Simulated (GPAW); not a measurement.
Entries from a set of simulations; values are calculated unless marked as measured.

## Geometry or basis: what sets the conductance of C2 in line between two Li chains

The cell holds 14 atoms: 12 Li and 2 C. Its edges and angles: a = 9.000 Å, b = 9.000 Å, c = 37.637 Å, α = 90.0°, β = 90.0°, γ = 90.0°. Regions: left lead, 6 atoms (6 Li); channel, 2 atoms (2 C); right lead, 6 atoms (6 Li). Vacuum lies along a and b. The structure is stacked along c, and the current runs across the ab planes.

```
method                                             : GPAW LCAO, PAW setups; Landauer transmission from Green's functions with principal layers (ASE), zero bias (and 2 further levels or steps)
program                                            : GPAW 26.7.0
settings of one run                                : DZP basis, PBE, grid spacing 0.2 Å, smearing width 0.1 eV, energies (-2, 2, 0.025) eV, broadening 0.0001 eV, 1×1×2 SCF mesh, 13 k-points along the leads, period 8.85 Å, temperature 300 K, bias (0.1, 0.2, 0.5, 1, 1.5, 2) V
cost                                               : 7 runs, 6.9 min in all on 1 thread of Arm Neoverse V2, shared host (the runs of this entry)
notes                                              : The leads kept an estimated spacing and the cell its length, so the junction may be under some tension or compression. The geometry comes from the orbital basis, which tends to overbind, and kept the symmetry of the start, so a structure of lower symmetry may lie lower. The currents use the zero-bias T(E) throughout, which holds only while the bias is small against the distance to the nearest feature.
conductance                                        : 0.00792 G₀
transmission at the Fermi level, mean of the spins : 0.00792
thermopower                                        : 12.8 μV/K
open channels of the lead there                    : 1
```

In the dzp basis the junction conducts 0.00792 G₀ at 300 K, with T = 0.00792 a spin at the Fermi level; no smaller basis tried comes within 10 % of that conductance. Relaxation moved atoms by up to 0.044 Å and took the conductance from 0.0114 to 0.00792 G₀, as a ratio a smaller change than the step from dzp to the minimal basis.

[Logs are printed without paths, hosts, clocks, repeated set-up lines and the standing remarks that a program may print on its own settings, such as how far it seeks lower states.]

[Hosts, paths, dates, database ids (printed as entryN), source tags and the programs' standing remarks are cut or masked in the printed files.]
